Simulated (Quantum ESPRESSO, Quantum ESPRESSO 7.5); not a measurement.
# 1T-CrTe2, 1 layer: parallel layout and speed

Wanted: time, iterations and memory of 1T-CrTe2, 1 layer by layout of ranks, pools and threads.

Method: plane-wave DFT, PBE, SSSP efficiency pseudopotentials, in Quantum ESPRESSO 7.5.

### Step 1. Set-up

The cell holds 3 atoms: 2 Te and 1 Cr. Its edges and angles: a = 3.690 Å, b = 3.690 Å, c = 20.155 Å, α = 90.0°, β = 90.0°, γ = 120.0°. It derives from CrTe2. Vacuum lies along c.

Coordinates:

```cif
data_structure
_symmetry_space_group_name_H-M 'P 1'
_symmetry_Int_Tables_number 1
_cell_length_a 3.6900
_cell_length_b 3.6900
_cell_length_c 20.1554
_cell_angle_alpha 90.000
_cell_angle_beta 90.000
_cell_angle_gamma 120.000
_cell_volume 237.67
loop_
_atom_site_label
_atom_site_type_symbol
_atom_site_fract_x
_atom_site_fract_y
_atom_site_fract_z
_atom_site_occupancy
Te1 Te 0.66667 0.33333 0.92172 1
Cr2 Cr 0.00000 0.00000 0.00000 1
Te3 Te 0.33333 0.66667 0.07828 1
```

This sheet is a model structure: its symmetry is held, and its stability is not tested here.

### Step 2. Ground state: 4 ranks, 4 pools, 1 thread a rank

The first run is the reference of the series.

c0.in reads:

```
&control
  prefix = 'c0'
  outdir = './out'
  pseudo_dir = './pseudo'
  calculation = 'scf'
  tprnfor = .true.
/
&system
  ibrav = 0
  nat = 3
  ntyp = 2
  ecutwfc = 45
  ecutrho = 360
  occupations = 'smearing'
  smearing = 'fd'
  degauss = 0.004
  assume_isolated = 'esm'
  esm_bc = 'bc1'
  nspin = 2
  starting_magnetization(2) = 0.5
/
&electrons
  conv_thr = 1e-07
  mixing_beta = 0.4
  electron_maxstep = 120
  mixing_mode = 'local-TF'
/
ATOMIC_SPECIES
  Te  127.6000  Te_pbe_v1.uspp.F.UPF
  Cr  51.9961  cr_pbe_v1.5.uspp.F.UPF
CELL_PARAMETERS angstrom
  3.69000000000000 0.00000000000000 0.00000000000000
  -1.84500000000000 3.19563373996458 0.00000000000000
  0.00000000000000 0.00000000000000 20.15537699807804
ATOMIC_POSITIONS crystal
  Te  0.666666666667 0.333333333333 -0.078276308064
  Cr  0.000000000000 0.000000000000 0.000000000000
  Te  0.333333333333 0.666666666667 0.078276308064
K_POINTS automatic
  6 6 1 0 0 0
```

On the command line:

```console
> OMP_NUM_THREADS=1 mpirun -n 4 pw.x -nk 4 -in c0.in > c0.out
```

Log:

```text
Program PWSCF v.7.5 starts
[citation notice left out]

     Parallel version (MPI & OpenMP), running on       4 processor cores
     Number of MPI processes:                 4
     Threads/MPI process:                     1

     MPI processes distributed on     1 nodes
[...]
Current dimensions of program PWSCF are:
     Max number of different atomic species (ntypx) = 10
     Max number of k-points (npk) =  40000
     Max angular momentum in pseudopotentials (lmaxx) =  4
     Message from routine setup:
     using ibrav=0 with symmetry is DISCOURAGED, use correct ibrav instead

     K-points division:     npool     =       4
     Subspace diagonalization in iterative solution of the eigenvalue problem:
     a serial algorithm will be used

     G-vector sticks info
     --------------------
     sticks:   dense  smooth     PW     G-vecs:    dense   smooth      PW
     Sum        1201     595    187               184827    65341   10571

     Using Slab Decomposition

     bravais-lattice index     =            0
     lattice parameter (alat)  =       6.9731  a.u.
     unit-cell volume          =    1603.8764 (a.u.)^3
     number of atoms/cell      =            3
     number of atomic types    =            2
     number of electrons       =        26.00
     number of Kohn-Sham states=           17
     kinetic-energy cutoff     =      45.0000  Ry
     charge density cutoff     =     360.0000  Ry
     scf convergence threshold =      1.0E-07
     mixing beta               =       0.4000
     number of iterations used =            8  local-TF  mixing
     Exchange-correlation=  SLA  PW   PBX  PBC
                           (   1   4   3   4   0   0   0)

     Effective Screening Medium Method
     =================================
     Boundary Conditions: Vacuum-Slab-Vacuum
     total charge in unit cell        =   0.0000
     grid points for fit at edges     =        4

     celldm(1)=   6.973089  celldm(2)=   0.000000  celldm(3)=   0.000000
     celldm(4)=   0.000000  celldm(5)=   0.000000  celldm(6)=   0.000000

     crystal axes: (cart. coord. in units of alat)
               a(1) = (   1.000000   0.000000   0.000000 )
               a(2) = (  -0.500000   0.866025   0.000000 )
               a(3) = (   0.000000   0.000000   5.462162 )

     reciprocal axes: (cart. coord. in units 2 pi/alat)
               b(1) = (  1.000000  0.577350 -0.000000 )
               b(2) = (  0.000000  1.154701  0.000000 )
               b(3) = (  0.000000 -0.000000  0.183078 )

     PseudoPot. # 1 for Te read from file:
     ./pseudo/Te_pbe_v1.uspp.F.UPF
     Pseudo is Ultrasoft + core correction, Zval =  6.0
     Generated by new atomic code, or converted to UPF format
     Using radial grid of  891 points,  5 beta functions with:
                l(1) =   0
                l(2) =   0
                l(3) =   1
                l(4) =   1
                l(5) =   2
     Q(r) pseudized with  6 coefficients,  rinner =    1.800   1.800   1.800
                                                       1.800   1.800

     PseudoPot. # 2 for Cr read from file:
     ./pseudo/cr_pbe_v1.5.uspp.F.UPF
     Pseudo is Ultrasoft + core correction, Zval = 14.0
     Generated by new atomic code, or converted to UPF format
     Using radial grid of  857 points,  6 beta functions with:
                l(1) =   0
                l(2) =   0
                l(3) =   1
                l(4) =   1
                l(5) =   2
                l(6) =   2
     Q(r) pseudized with  8 coefficients,  rinner =    0.950   0.950   0.950
                                                       0.950   0.950

     atomic species   valence    mass     pseudopotential
     Te                6.00   127.60000     Te( 1.00)
     Cr               14.00    51.99610     Cr( 1.00)

     Starting magnetic structure
     atomic species   magnetization
     Te              0.000
     Cr              0.500

     12 Sym. Ops., with inversion, found

   Cartesian axes

     site n.     atom                  positions (alat units)
         1        Te     tau(   1) = (   0.5000000   0.2886751  -0.4275579  )
         2        Cr     tau(   2) = (   0.0000000   0.0000000   0.0000000  )
         3        Te     tau(   3) = (  -0.0000000   0.5773503   0.4275579  )

     number of k points=     7  Fermi-Dirac smearing, width (Ry)=  0.0040
                       cart. coord. in units 2pi/alat
        k(    1) = (   0.0000000   0.0000000   0.0000000), wk =   0.0277778
        k(    2) = (   0.0000000   0.1924501   0.0000000), wk =   0.1666667
        k(    3) = (   0.0000000   0.3849002   0.0000000), wk =   0.1666667
        k(    4) = (   0.0000000  -0.5773503   0.0000000), wk =   0.0833333
        k(    5) = (   0.1666667   0.2886751   0.0000000), wk =   0.1666667
        k(    6) = (   0.1666667   0.4811252   0.0000000), wk =   0.3333333
        k(    7) = (   0.3333333   0.5773503   0.0000000), wk =   0.0555556

     Dense  grid:   184827 G-vectors     FFT dimensions: (  45,  45, 240)

     Smooth grid:    65341 G-vectors     FFT dimensions: (  30,  30, 180)

     Estimated max dynamical RAM per process >     346.52 MB

     Estimated total dynamical RAM >       1.09 GB
     Generating pointlists ...
     new r_m :   0.2964 (alat units)  2.0665 (a.u.) for type    1
     new r_m :   0.2964 (alat units)  2.0665 (a.u.) for type    2

     Initial potential from superposition of free atoms

     starting charge      24.9996, renormalised to      26.0000

     negative rho (up, down):  1.214E-03 5.658E-04
     Starting wfcs are   18 randomized atomic wfcs

     total cpu time spent up to now is        1.9 secs

     per-process dynamical memory:   141.3 Mb

     Self-consistent Calculation

     iteration #  1     ecut=    45.00 Ry     beta= 0.40
     Davidson diagonalization with overlap
     ethr =  1.00E-02,  avg # of iterations =  4.3

     negative rho (up, down):  4.023E-04 9.419E-04

     total cpu time spent up to now is        4.8 secs

     total energy              =    -228.25577629 Ry
     estimated scf accuracy    <       0.35998765 Ry

     total magnetization       =     2.72 Bohr mag/cell
     absolute magnetization    =     4.34 Bohr mag/cell

     iteration #  2     ecut=    45.00 Ry     beta= 0.40
[...]
negative rho (up, down):  1.439E-04 1.930E-03

[...]
total energy              =    -228.46349294 Ry
     estimated scf accuracy    <       0.29873656 Ry

     total magnetization       =     2.59 Bohr mag/cell
[...]
iteration # 10     ecut=    45.00 Ry     beta= 0.40
[...]
negative rho (up, down):  4.455E-08 3.543E-03

[...]
total energy              =    -228.51939274 Ry
     estimated scf accuracy    <       0.00453816 Ry

     total magnetization       =     2.44 Bohr mag/cell
     absolute magnetization    =     3.28 Bohr mag/cell

     iteration # 11     ecut=    45.00 Ry     beta= 0.40
[...]
negative rho (up, down):  3.041E-05 3.865E-03

[...]
total energy              =    -228.52381824 Ry
     estimated scf accuracy    <       0.00360924 Ry

     total magnetization       =     2.44 Bohr mag/cell
     absolute magnetization    =     3.38 Bohr mag/cell

     iteration # 12     ecut=    45.00 Ry     beta= 0.40
[...]
negative rho (up, down):  5.628E-04 3.943E-03

[...]
total energy              =    -228.52085239 Ry
     estimated scf accuracy    <       0.00719739 Ry

     total magnetization       =     2.44 Bohr mag/cell
     absolute magnetization    =     3.43 Bohr mag/cell

     iteration # 13     ecut=    45.00 Ry     beta= 0.40
[...]
negative rho (up, down):  2.250E-04 3.494E-03

[...]
total energy              =    -228.52094390 Ry
     estimated scf accuracy    <       0.00074255 Ry

     total magnetization       =     2.44 Bohr mag/cell
     absolute magnetization    =     3.35 Bohr mag/cell

     iteration # 14     ecut=    45.00 Ry     beta= 0.40
[...]
negative rho (up, down):  1.988E-04 3.554E-03

[...]
total energy              =    -228.52206481 Ry
     estimated scf accuracy    <       0.00640924 Ry

     total magnetization       =     2.43 Bohr mag/cell
     absolute magnetization    =     3.30 Bohr mag/cell

[...]
iteration # 17     ecut=    45.00 Ry     beta= 0.40
[...]
negative rho (up, down):  2.851E-04 3.711E-03

[...]
total energy              =    -228.52170964 Ry
     estimated scf accuracy    <       0.00011055 Ry

     total magnetization       =     2.44 Bohr mag/cell
     absolute magnetization    =     3.33 Bohr mag/cell

     iteration # 18     ecut=    45.00 Ry     beta= 0.40
[...]
negative rho (up, down):  3.265E-04 3.687E-03

[...]
total energy              =    -228.52161502 Ry
     estimated scf accuracy    <       0.00015838 Ry

     total magnetization       =     2.44 Bohr mag/cell
     absolute magnetization    =     3.33 Bohr mag/cell

     iteration # 19     ecut=    45.00 Ry     beta= 0.40
[...]
negative rho (up, down):  3.321E-04 3.682E-03

[...]
total energy              =    -228.52161346 Ry
     estimated scf accuracy    <       0.00003089 Ry

     total magnetization       =     2.44 Bohr mag/cell
     absolute magnetization    =     3.32 Bohr mag/cell

     iteration # 20     ecut=    45.00 Ry     beta= 0.40
[...]
negative rho (up, down):  3.324E-04 3.682E-03

[...]
total energy              =    -228.52162390 Ry
     estimated scf accuracy    <       0.00000115 Ry

     total magnetization       =     2.44 Bohr mag/cell
     absolute magnetization    =     3.32 Bohr mag/cell

     iteration # 21     ecut=    45.00 Ry     beta= 0.40
[...]
negative rho (up, down):  3.143E-04 3.672E-03

[...]
total energy              =    -228.52162747 Ry
     estimated scf accuracy    <       0.00000057 Ry

     total magnetization       =     2.44 Bohr mag/cell
     absolute magnetization    =     3.32 Bohr mag/cell

     iteration # 22     ecut=    45.00 Ry     beta= 0.40
[...]
negative rho (up, down):  3.093E-04 3.664E-03

[...]
total energy              =    -228.52162360 Ry
     estimated scf accuracy    <       0.00000322 Ry

     total magnetization       =     2.44 Bohr mag/cell
     absolute magnetization    =     3.32 Bohr mag/cell

     iteration # 23     ecut=    45.00 Ry     beta= 0.40
[...]
negative rho (up, down):  3.042E-04 3.656E-03

[...]
total energy              =    -228.52162203 Ry
     estimated scf accuracy    <       0.00000159 Ry

     total magnetization       =     2.44 Bohr mag/cell
     absolute magnetization    =     3.32 Bohr mag/cell

     iteration # 24     ecut=    45.00 Ry     beta= 0.40
[...]
negative rho (up, down):  3.028E-04 3.655E-03

     Magnetic moment per site  (integrated on atomic sphere of radius R)
     atom   1 (R=0.296)  charge=  3.0285  magn= -0.1304
     atom   2 (R=0.296)  charge= 12.4641  magn=  2.6361
     atom   3 (R=0.296)  charge=  3.0285  magn= -0.1304

[...]
End of self-consistent calculation

 ------ SPIN UP ------------

          k = 0.0000 0.0000 0.0000 (  8223 PWs)   bands (ev):

   -77.5713 -48.9360 -48.9360 -48.9222 -17.4942 -16.2305  -9.5745  -7.4741
    -7.4741  -6.3064  -6.3064  -6.0272  -5.9213  -3.6487  -3.6486  -1.9331
    -1.9331

          k = 0.0000 0.1925 0.0000 (  8211 PWs)   bands (ev):

   -77.5711 -48.9397 -48.9369 -48.9215 -17.1615 -16.0190  -9.2327  -8.1006
    -7.3715  -6.8893  -6.4988  -6.1241  -5.5822  -4.7602  -4.0270  -3.3369
    -2.2635

          k = 0.0000 0.3849 0.0000 (  8187 PWs)   bands (ev):

   -77.5706 -48.9471 -48.9387 -48.9200 -16.2934 -15.5508  -9.3663  -8.7436
    -8.1987  -7.3572  -6.4869  -6.4492  -6.1326  -5.3109  -4.9647  -3.2877
    -2.4855

          k = 0.0000-0.5774 0.0000 (  8172 PWs)   bands (ev):

   -77.5704 -48.9509 -48.9396 -48.9193 -15.5228 -15.4380 -10.3757  -9.2737
    -7.7469  -7.4718  -6.7202  -6.2808  -5.8945  -5.8407  -5.6016  -2.9246
    -2.5343

          k = 0.1667 0.2887 0.0000 (  8179 PWs)   bands (ev):

   -77.5707 -48.9446 -48.9389 -48.9204 -16.5557 -15.6693  -8.7440  -8.6807
    -8.0409  -7.3749  -7.1294  -6.1153  -5.8357  -5.2011  -4.8514  -3.5751
    -2.9944

          k = 0.1667 0.4811 0.0000 (  8139 PWs)   bands (ev):

   -77.5704 -48.9489 -48.9415 -48.9193 -15.6748 -15.3188  -9.8290  -9.1049
    -7.9921  -7.6148  -7.3612  -6.7180  -5.8033  -5.7122  -5.2915  -3.6841
    -2.8859

[...]
the Fermi energy is    -5.1389 ev

!    total energy              =    -228.52162273 Ry
     estimated scf accuracy    <       0.00000002 Ry
     smearing contrib. (-TS)   =      -0.00099326 Ry
     internal energy E=F+TS    =    -228.52062946 Ry

     The total energy is F=E-TS. E is the sum of the following terms:
     one-electron contribution =     415.57123793 Ry
     hartree contribution      =    -211.16721843 Ry
     xc contribution           =     -51.50474034 Ry
     ewald contribution        =    -381.41990863 Ry

     total magnetization       =     2.44 Bohr mag/cell
     absolute magnetization    =     3.32 Bohr mag/cell

     convergence has been achieved in  24 iterations

     negative rho (up, down):  3.028E-04 3.655E-03

     Forces acting on atoms (cartesian axes, Ry/au):

     atom    1 type  1   force =    -0.00000000   -0.00000000   -0.03251225
     atom    2 type  2   force =     0.00000000    0.00000000    0.00000000
     atom    3 type  1   force =     0.00000000    0.00000000    0.03251225

     Total force =     0.045979     Total SCF correction =     0.000210

[...]
=------------------------------------------------------------------------------=
   JOB DONE.
=------------------------------------------------------------------------------=
[...]
```

It took 74 s on 4 MPI ranks of Arm Neoverse V1, shared host; peak memory 1.2 GiB.

Numbers from this step:

* free energy: -3109.1951 eV
* energy at zero smearing: -3109.1883 eV
* Fermi energy: -5.139 eV
* magnetization: 2.44 μB
* absolute magnetization: 3.32 μB
* site moments: -0.1304, 2.636, -0.1304 μB
* vacuum line at the lower end of the cell, over the Fermi level: 5.139 eV
* vacuum line at the upper end of the cell, over the Fermi level: 5.139 eV

Electrostatic potential energy of an electron; zero at the Fermi level. Table of potential energy, planar mean by z:

| z (Å) | potential energy, planar mean (eV) |
| --- | --- |
| -10 | 5.14 |
| -9 | 5.14 |
| -8 | 5.14 |
| -7 | 5.14 |
| -6 | 5.14 |
| -5 | 5.13 |
| -4 | 5.06 |
| -3 | 3.96 |
| -2 | 12.7 |
| -1 | 5.62 |
| 0 | -12.1 |
| 1 | 5.62 |
| 2 | 12.7 |
| 3 | 3.96 |
| 4 | 5.06 |
| 5 | 5.13 |
| 6 | 5.14 |
| 7 | 5.14 |
| 8 | 5.14 |
| 9 | 5.14 |

The program's own clock; routines nest. Time by routine:

| routine | wall time (s) | calls |
| --- | --- | --- |
| PWSCF | 73.6 | 1 |
| electrons | 70.68 | 1 |
| c_bands | 26.57 | 24 |
| cegterg | 22.99 | 96 |
| h_psi | 18.28 | 552 |
| fftw | 16.99 | 12080 |
| vloc_psi | 16.1 | 552 |
| sum_band | 14.15 | 24 |
| v_of_rho | 11.49 | 25 |
| mix_rho | 11.35 | 24 |
| newd | 7.07 | 25 |
| ffts | 6.29 | 2849 |
| fft | 5.93 | 638 |
| init_run | 1.75 | 1 |

The vacuum levels are read from the outermost 0.7 Å of the cell on either side.

The run needed 24 iterations to bring the estimated error under 1e-07 Ry; the largest force on any atom, held or free, is 0.84 eV/Å. The cell keeps a moment of 2.4 μB.

Inside the slab this potential holds the local part of the pseudopotentials, which can be repulsive at the nuclei; only its value in the vacuum has a meaning of its own.

(Continued in part 2 of 4.)

[Logs are printed without paths, hosts, clocks, repeated set-up lines and the standing remarks that a program may print on its own settings, such as how far it seeks lower states.]

[Hosts, paths, dates, database ids (printed as entryN), source tags and the programs' standing remarks are cut or masked in the printed files.]

[Maps of the electrostatic potential energy from the unnamed code leave out the sawtooth potential of an applied field or a dipole correction, so their vacuum need not be flat; planar profiles and work functions include it.]
